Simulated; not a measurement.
The electronic bands computed for Al(110).

Computed with an electronic-structure code: plane-wave DFT, PBEsol, built-in PAW. Settings: cutoff 420 eV, 10×14×1 k-mesh, Fermi-Dirac occupations, smearing width 0.05 eV, surface Al(110), 19 layers. The program's warnings: xc potential rough in thin density. The in-plane lattice is held at a typed value, so part of the relaxation answers the strain against the functional's own lattice constant. Image-potential states are missing at this level, since the potential falls off too fast in the vacuum.

Shares of the projected weight; 19 atomic layers. The electronic bands at the labelled points (eV, zero at the Fermi level):

```
  point  band 25  band 26  band 27  band 28  band 29  band 30  band 31  band 32
      Γ    -0.93    -0.84    -0.46    -0.44    -0.20     0.11     0.53     0.55
halfway    -1.10    -0.55    -0.05     0.50     1.05     1.55     2.19     2.59
      X    -1.75    -1.10    -0.72     0.03     0.37     1.18     1.48     2.33
halfway    -0.75    -0.13     0.21     0.82     0.83     0.86     0.90     1.00
      S    -2.54    -2.48    -2.38    -2.03    -1.91    -1.86    -1.77    -1.37
halfway    -0.65    -0.53    -0.47    -0.38    -0.24     0.36     0.89     0.96
      Γ    -0.93    -0.84    -0.46    -0.44    -0.20     0.11     0.53     0.55
halfway    -0.39    -0.36    -0.28    -0.08     0.13     0.15     0.19     0.38
      Y     0.65     0.92     1.25     1.26     1.34     1.37     1.54     1.58
halfway    -1.43    -1.19    -1.10    -1.00    -0.80    -0.71    -0.51    -0.48
      S    -2.54    -2.48    -2.38    -2.03    -1.91    -1.86    -1.77    -1.37
```

Of the projections kept (top two layers, bottom two layers, interior), the largest for each band there; the rest of the weight can lie on other orbitals:

```
point        band 25        band 26        band 27        band 28        band 29        band 30        band 31        band 32
    Γ  interior 0.80  interior 0.70  interior 0.76  interior 0.58  interior 0.76  interior 0.80  interior 0.72  interior 0.80
    X  interior 0.70  interior 0.70  interior 0.72  interior 0.66  interior 0.72  interior 0.66  interior 0.70  interior 0.66
    S  interior 0.70  interior 0.70  interior 0.82  interior 0.78  interior 0.72  interior 0.78  interior 0.86  interior 0.84
    Γ  interior 0.80  interior 0.70  interior 0.76  interior 0.58  interior 0.76  interior 0.80  interior 0.72  interior 0.80
    Y  interior 0.64  interior 0.66  interior 0.98  interior 0.96  interior 0.94  interior 0.86  interior 0.92  interior 0.78
    S  interior 0.70  interior 0.70  interior 0.82  interior 0.78  interior 0.72  interior 0.78  interior 0.86  interior 0.84
```

Q: What does this show?

Of the bands kept, 15 cross the Fermi level on this path. The cell holds 57 valence electrons, an odd number, so without spin polarisation at least one band is left partly filled and the system must be a metal.

Wall times in the study that this comes from, which may hold more runs than are used here (PBEsol, Al, 19 atoms, k-mesh 10×14×1, cutoff 420 eV), all on 2 threads of AMD EPYC 7R43 (Zen 3), shared host:

| run | wall time |
| --- | --- |
| relaxation of atoms | 4.8 min |
| SCF, bands and DOS | 7.1 min |
| SCF, bands and DOS (altered settings) | 7.6 min |

[Logs are printed without paths, hosts, clocks, repeated set-up lines and the standing remarks that a program may print on its own settings, such as how far it seeks lower states.]

[Hosts, paths, dates, database ids (printed as entryN), source tags and the programs' standing remarks are cut or masked in the printed files.]

[Maps of the electrostatic potential energy from the program leave out the sawtooth potential of an applied field or a dipole correction, so their vacuum need not be flat; planar profiles and work functions include it.]
